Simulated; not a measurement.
# Relaxing random alloy of the monoclinic HfO2-TiO2 line, x = 0.0625 (96 atoms)

Aim: bring random alloy of the monoclinic HfO2-TiO2 line, x = 0.0625 (96 atoms) to a nearby minimum of the energy and see what moves.

Program: an electronic-structure code. Level of theory: Kohn-Sham DFT, PBE, PAW (set soft_2), plane waves. Results are calculated unless marked as measured.

**1. Starting point**

The cell holds 96 atoms: 30 Hf, 64 O and 2 Ti. Cell: a = 10.248 Å, b = 10.347 Å, c = 10.606 Å, α = 90.0°, β = 99.6°, γ = 90.0°. It derives from HfO2 (monoclinic HfO2-TiO2) and TiO2, repeated 2×2×2. Monoclinic HfO2-TiO2: 96 atoms, 2 of 32 Hf sites given to Ti at random, cell and internal coordinates interpolated linearly between the end members (Vegard's rule); not relaxed, displaced by a Gaussian of 0.02 Å. Lattice constants are starting values near those of PBE.

Limits known from the start: The host structure and its lattice constant were typed by rule, without a check against the phase diagram. Spin–orbit coupling is left out, which matters for the levels of the heavy elements.

**2. Single point at the start**

The forces at the start show how far the geometry lies from a minimum of this functional.

Contents of input.yaml:

```yaml
crystal:
  lattice:
    - [10.24762, 0.0, 0.0]
    - [0.0, 10.3473, 0.0]
    - [-1.76883, 0.0, 10.45795]
  atoms:
    - { symbol: Hf, position: [0.14075, 0.01867, 0.10299] }
    - { symbol: Hf, position: [0.3594, 0.27152, 0.1416] }
    - { symbol: Hf, position: [0.36576, 0.47868, 0.39661] }
    - { symbol: Hf, position: [0.13658, 0.23298, 0.35006] }
    - { symbol: O, position: [0.03675, 0.16526, 0.17567] }
    - { symbol: O, position: [0.46056, 0.41567, 0.07482] }
    - { symbol: O, position: [0.46272, 0.33513, 0.3244] }
    - { symbol: O, position: [0.0394, 0.08574, 0.42446] }
    - { symbol: O, position: [0.22622, 0.37768, 0.23976] }
    - { symbol: O, position: [0.27385, 0.12848, 0.01101] }
    - { symbol: O, position: [0.27392, 0.12023, 0.25869] }
    - { symbol: O, position: [0.22285, 0.3697, 0.48998] }
    - { symbol: Ti, position: [0.13612, 0.0203, 0.60717] }
    - { symbol: Hf, position: [0.36341, 0.26948, 0.6443] }
    - { symbol: Hf, position: [0.36081, 0.48342, 0.8961] }
    - { symbol: Hf, position: [0.1372, 0.23052, 0.85802] }
    - { symbol: O, position: [0.03733, 0.16719, 0.67407] }
    - { symbol: O, position: [0.4622, 0.41379, 0.57583] }
    - { symbol: O, position: [0.46287, 0.33513, 0.8281] }
    - { symbol: O, position: [0.03911, 0.08455, 0.92519] }
    - { symbol: O, position: [0.2232, 0.38142, 0.74098] }
    - { symbol: O, position: [0.27489, 0.12994, 0.50986] }
    - { symbol: O, position: [0.27843, 0.12394, 0.76418] }
    - { symbol: O, position: [0.22161, 0.36821, 0.98904] }
    - { symbol: Hf, position: [0.13817, 0.52154, 0.1046] }
    - { symbol: Hf, position: [0.35858, 0.76926, 0.14758] }
    - { symbol: Hf, position: [0.36263, 0.98162, 0.39557] }
    - { symbol: Hf, position: [0.13749, 0.73051, 0.35478] }
    - { symbol: O, position: [0.03717, 0.66623, 0.17222] }
    - { symbol: O, position: [0.46411, 0.91624, 0.07866] }
    - { symbol: O, position: [0.46522, 0.83436, 0.32578] }
    - { symbol: O, position: [0.03578, 0.58482, 0.42365] }
    - { symbol: O, position: [0.22362, 0.87908, 0.23881] }
    - { symbol: O, position: [0.27727, 0.62814, 0.01234] }
    - { symbol: O, position: [0.27593, 0.62215, 0.25791] }
    - { symbol: O, position: [0.22452, 0.87243, 0.48818] }
    - { symbol: Hf, position: [0.13678, 0.51991, 0.60137] }
    - { symbol: Hf, position: [0.36258, 0.77149, 0.64436] }
    - { symbol: Hf, position: [0.36292, 0.97761, 0.89593] }
    - { symbol: Hf, position: [0.13473, 0.73232, 0.85478] }
    - { symbol: O, position: [0.03737, 0.6645, 0.67594] }
    - { symbol: O, position: [0.46725, 0.91241, 0.57886] }
    - { symbol: O, position: [0.46578, 0.83465, 0.82421] }
    - { symbol: O, position: [0.03849, 0.58365, 0.92235] }
    - { symbol: O, position: [0.22236, 0.88006, 0.74152] }
    - { symbol: O, position: [0.27391, 0.63001, 0.50781] }
    - { symbol: O, position: [0.277, 0.62109, 0.75964] }
    - { symbol: O, position: [0.22455, 0.87268, 0.99144] }
    - { symbol: Hf, position: [0.63881, 0.02012, 0.10415] }
    - { symbol: Hf, position: [0.86368, 0.2703, 0.14731] }
    - { symbol: Hf, position: [0.86199, 0.47544, 0.39799] }
    - { symbol: Hf, position: [0.64199, 0.231, 0.35381] }
    - { symbol: O, position: [0.53674, 0.16577, 0.17353] }
    - { symbol: O, position: [0.96048, 0.415, 0.07459] }
    - { symbol: O, position: [0.96365, 0.33343, 0.32745] }
    - { symbol: O, position: [0.53673, 0.08591, 0.42391] }
    - { symbol: O, position: [0.72856, 0.37533, 0.23876] }
    - { symbol: O, position: [0.77718, 0.13389, 0.00952] }
    - { symbol: O, position: [0.77602, 0.12056, 0.26255] }
    - { symbol: O, position: [0.72383, 0.37231, 0.48939] }
    - { symbol: Hf, position: [0.63543, 0.02046, 0.60496] }
    - { symbol: Hf, position: [0.86457, 0.26964, 0.64482] }
    - { symbol: Hf, position: [0.86344, 0.48062, 0.89654] }
    - { symbol: Hf, position: [0.63773, 0.23239, 0.85471] }
    - { symbol: O, position: [0.54093, 0.16815, 0.67476] }
    - { symbol: O, position: [0.95996, 0.41716, 0.5773] }
    - { symbol: O, position: [0.96445, 0.33602, 0.82573] }
    - { symbol: O, position: [0.53925, 0.08291, 0.92724] }
    - { symbol: O, position: [0.72136, 0.3756, 0.73684] }
    - { symbol: O, position: [0.77441, 0.12684, 0.51374] }
    - { symbol: O, position: [0.77523, 0.1184, 0.76213] }
    - { symbol: O, position: [0.72364, 0.36861, 0.99167] }
    - { symbol: Hf, position: [0.63943, 0.51901, 0.10669] }
    - { symbol: Hf, position: [0.86267, 0.77298, 0.14696] }
    - { symbol: Hf, position: [0.86489, 0.98036, 0.39367] }
    - { symbol: Hf, position: [0.64246, 0.7291, 0.35362] }
    - { symbol: O, position: [0.53571, 0.66561, 0.17396] }
    - { symbol: O, position: [0.96399, 0.91728, 0.07993] }
    [... 12 atom lines left out ...]
    - { symbol: O, position: [0.96488, 0.83698, 0.82795] }
    - { symbol: O, position: [0.53844, 0.5823, 0.92184] }
    - { symbol: O, position: [0.7216, 0.88138, 0.73951] }
    - { symbol: O, position: [0.77809, 0.62749, 0.50916] }
    - { symbol: O, position: [0.77571, 0.62278, 0.76012] }
    - { symbol: O, position: [0.72497, 0.87103, 0.99034] }
kpoints:
  mp_grid: { grid: [2, 2, 2] }
hamiltonian:
  xc: pbe
scf:
  occupations: { method: fermi_dirac, width: 0.025 }
output:
  forces: true
```

Launch:

```sh
> dft run input.yaml --threads 5 --pin off --max-ram 76800MiB --backend cuda --events-out ev --progress --plain --runs-dir out
```

Numbers of over 12 decimals in the logs are rounded to 6 here.

Output:

```text
Engine: dft, x86_64-unknown-linux-gnu
Pseudopotentials: kind: paw
Pseudopotential: Hf, paw, valence charge 26, recommended cutoff 420 eV (normal), Hf.paw
Pseudopotential: O, paw, valence charge 6, recommended cutoff 420 eV (normal), O.paw
Pseudopotential: Ti, paw, valence charge 12, recommended cutoff 420 eV (normal), Ti.paw
[... 5 lines on functional and potentials left out ...]
concurrent solve slots: 4 of 5 are kept, ahead of what memory takes: no pass of the eigensolver takes more rounds on 4
GPU FFT provider: cuFFT
GPU libraries: cuBLAS 13.8.2, cuFFT 12.4.0, cuSOLVER 12.3.4
Crystal: 96 atoms, lattice volume = 1108.911 Å³
Basis set: ecut = 420 eV, 21705 PW (Γ), exchange–correlation on 144×144×144 points (8 copies of the dense FFT grid, shifted against one another)
Bands: 690, of which v1, the nominal top of the filled ones, is band 594 counted from 1 (593 counted from 0)
Symmetry: 1 space group operations
Space group: P1 (ITA 1), of the structure as read, at distance tolerance 1.0e-4 Å
k-points: 8
[... 7 lines on functional and potentials left out ...]
Initial density: superposition of atomic densities (neutral atoms: chi_scale 0, normalization atom), corrected by the library's trained network
Initial wavefunctions: pseudopotential atomic-orbital guess
GPU buffer pool allocated for 373248 grid points (all kernels)
GPU transforms: local potential and band sums: pruned to the plane-wave sphere, on 72×72×72
Functional: x = pbe(κ = 0.804, μ = 0.219515), c = pbe(β = 0.066725)
SCF iter   1: F=—  HF=-513124.984440 eV  |F-HF|=—  |Δ(HF+E_count)|=         —  Δρ=5.08e-3  dr2=5.91e-1  ethr=1.77e-3  ⟨swp⟩=4.9  Hψ=16474  notcnv=0  defer=630
preconditioner: auto → Resta (q_TF=auto, 2.760 Å⁻¹)  ε∞=5.6  [insulator: Δε(μ)=2.596 eV  Ē_g=17.366 eV  σ=0.025 eV  W_gap=1.00  n_scr=410 (ndim 8)  ℏωp=37.4 eV  f_vac=0.076  D(μ)=0.00/eV (n_scr^D=0)  ε∞_Penn≈5.6]
SCF iter   2: F=—  HF=-513124.904273 eV  |F-HF|=—  |Δ(HF+E_count)|=   8.02e-2  Δρ=2.84e-3  dr2=9.04e-2  ethr=4.97e-5  ⟨swp⟩=3.0  Hψ=10960  notcnv=0  defer=720
SCF iter   3: F=—  HF=-513124.902544 eV  |F-HF|=—  |Δ(HF+E_count)|=   1.73e-3  Δρ=1.66e-3  dr2=3.96e-2  ethr=7.61e-6  ⟨swp⟩=2.1  Hψ=9361  notcnv=0  defer=704
automatic band count: iteration 3 solves 688 bands in place of 690: the levels show a gap, and the empty bands left out lie too high to hold charge; the band table lists the bands solved (type scf.n_extra_bands for more)
SCF iter   4: F=—  HF=-513124.903865 eV  |F-HF|=—  |Δ(HF+E_count)|=   1.32e-3  Δρ=6.65e-4  dr2=6.67e-3  ethr=3.33e-6  ⟨swp⟩=2.0  Hψ=9344  notcnv=0  defer=704
SCF iter   5: F=—  HF=-513124.908487 eV  |F-HF|=—  |Δ(HF+E_count)|=   4.62e-3  Δρ=2.32e-4  dr2=5.91e-4  ethr=5.61e-7  ⟨swp⟩=2.0  Hψ=9360  notcnv=0  defer=704
SCF iter   6: F=—  HF=-513124.891043 eV  |F-HF|=—  |Δ(HF+E_count)|=   1.74e-2  Δρ=1.27e-4  dr2=1.57e-4  ethr=4.98e-8  ⟨swp⟩=2.0  Hψ=9295  notcnv=0  defer=704
SCF iter   7: F=—  HF=-513124.900346 eV  |F-HF|=—  |Δ(HF+E_count)|=   9.30e-3  Δρ=4.43e-5  dr2=2.13e-5  ethr=1.32e-8  ⟨swp⟩=2.0  Hψ=9292  notcnv=0  defer=704
SCF iter   8: F=—  HF=-513124.899826 eV  |F-HF|=—  |Δ(HF+E_count)|=   5.20e-4  Δρ=2.26e-5  dr2=6.10e-6  ethr=1.79e-9  ⟨swp⟩=2.0  Hψ=9312  notcnv=0  defer=704
SCF iter   9: F=—  HF=-513124.899829 eV  |F-HF|=—  |Δ(HF+E_count)|=   2.53e-6  Δρ=1.32e-5  dr2=2.23e-6  ethr=5.13e-10  ⟨swp⟩=2.0  Hψ=9434  notcnv=0  defer=704
SCF iter  10: F=—  HF=-513124.899829 eV  |F-HF|=—  |Δ(HF+E_count)|=   2.48e-7  Δρ=4.68e-6  dr2=2.65e-7  ethr=1.88e-10  ⟨swp⟩=2.0  Hψ=9312  notcnv=0  defer=704
SCF iter  11: F=-513124.899829 eV  HF=-513124.899829 eV  |F-HF|=1.08e-8  |Δ(HF+E_count)|=   1.13e-7  Δρ=1.96e-6  dr2=5.17e-8  ethr=8.42e-12  ⟨swp⟩=3.6  Hψ=15289  notcnv=0
SCF 1 converged in 11 iterations: F = -513124.899829 eV  dr2 = 5.17e-8
  greatest PAW one-centre occupation: 0.999 electrons in one spin orbital (limit 2), on the Ti atom at site 12 (counted from 0), in its partial waves of l = 0
SCF converged after 11 iterations
Free energy (F): -513124.899829 eV
Harris-Foulkes:  -513124.899829 eV  (|F-HF|=1.08e-8)
Internal energy: -513124.899829 eV  (E = F + TS)
E sigma→0 (E₀):  -513124.899829 eV
Fermi energy:    14.772928 eV
--- Per-component energies (eV) ---
  E_band       = -548.286128
  E_kinetic    = 24418.615041
  E_local      = -191262.114488  (includes V_loc(G=0)·N_el)
  E_nonlocal   = -34205.539278
  E_hartree    = 87328.907682
  E_xc         = -13929.445762
  E_vxc        = -14271.728104  (∫ρ·V_xc dr)
  E_paw        = -220032.019322  (= ΣΔE_a)
  E_vpaw       = 40114.531827  (= ΣTr[D̂ρ^β])
  E_aug_tail   = 0.158968  (compensation charges beyond the density's cutoff)
  E_ewald      = -165443.462670
  E_smearing   = -0.000000  (= −TS)
  E_closure    = 0.000000  (closes the sum)
  Σ components = -513124.899829   (vs F -513124.899829, Δ=0.00e0)
--- Forces (eV/Å), atoms counted from 1 ---
  atom   1  Hf    -0.18451840     0.47780024     0.62633990
  atom   2  Hf     0.46629463    -0.45457651     0.69188652
  atom   3  Hf    -0.91616906    -0.06849726    -0.48674178
  atom   4  Hf     0.78897360    -0.67009427     0.93871093
  atom   5  O     -0.35952417    -0.03592887    -0.53098930
  atom   6  O      0.70825363     0.39202482     0.33107706
  atom   7  O      0.75500892    -0.35722514     0.15692975
  atom   8  O     -0.50195527    -0.85269539     0.83847658
  atom   9  O     -0.47000321     0.38770622    -0.31802778
  atom  10  O      0.53814449    -0.08066625    -0.04607314
  atom  11  O      0.37260931     0.01921616     0.14532807
  atom  12  O      0.01158801     0.39245524    -0.09692508
  atom  13  Ti    -0.42474606     0.97390844    -0.49000315
  atom  14  Hf    -0.90189607    -0.26148883     0.70845043
[...]
atom  95  O      0.42295193     0.47986584    -0.26123385
  atom  96  O      0.00630432     0.10317623    -0.11099328
  max |Σ_I F_I| component: 3.33e-5 eV/Å
```

It took 6.1 s on 1 × NVIDIA H100 80GB HBM3 with 5 threads of AMD EPYC 7R13 (Zen 3), shared host; peak memory 1.4 GiB; 11 s of CPU time.

That memory is the host's.

The program notes that it cut back its plan to fit the GPU's memory.

Numbers from this run:

```
free energy            : -513124.8998 eV
free energy per atom   : -5345.0510 eV/atom
SCF cycles             : 11
r.m.s. force component : 0.4943 eV/Å
longest force          : 2.16 eV/Å
Fermi energy           : 14.77 eV
```

The r.m.s. force component of 0.49 eV/Å sets the starting point.

Neighbours are counted within 2.82 Å (O-Hf), 2.68 Å (O-Ti).

Length of the force by element and coordination:

```tsv
element	coordination	atoms	mean length of the force (eV/Å)	spread	least	most
Hf	all	30	0.879	0.328	0.180	1.65
O	all	64	0.705	0.404	0.117	2.16
O	3	32	0.785	0.463	0.206	2.16
O	4	32	0.624	0.314	0.117	1.46
Ti	all	2	0.885	0.285	0.600	1.17
```

(Continued in part 2 of 4.)

[Logs are printed without paths, hosts, clocks, repeated set-up lines and the standing remarks that a program may print on its own settings, such as how far it seeks lower states.]

[Hosts, paths, dates, database ids (printed as entryN), source tags and the programs' standing remarks are cut or masked in the printed files.]
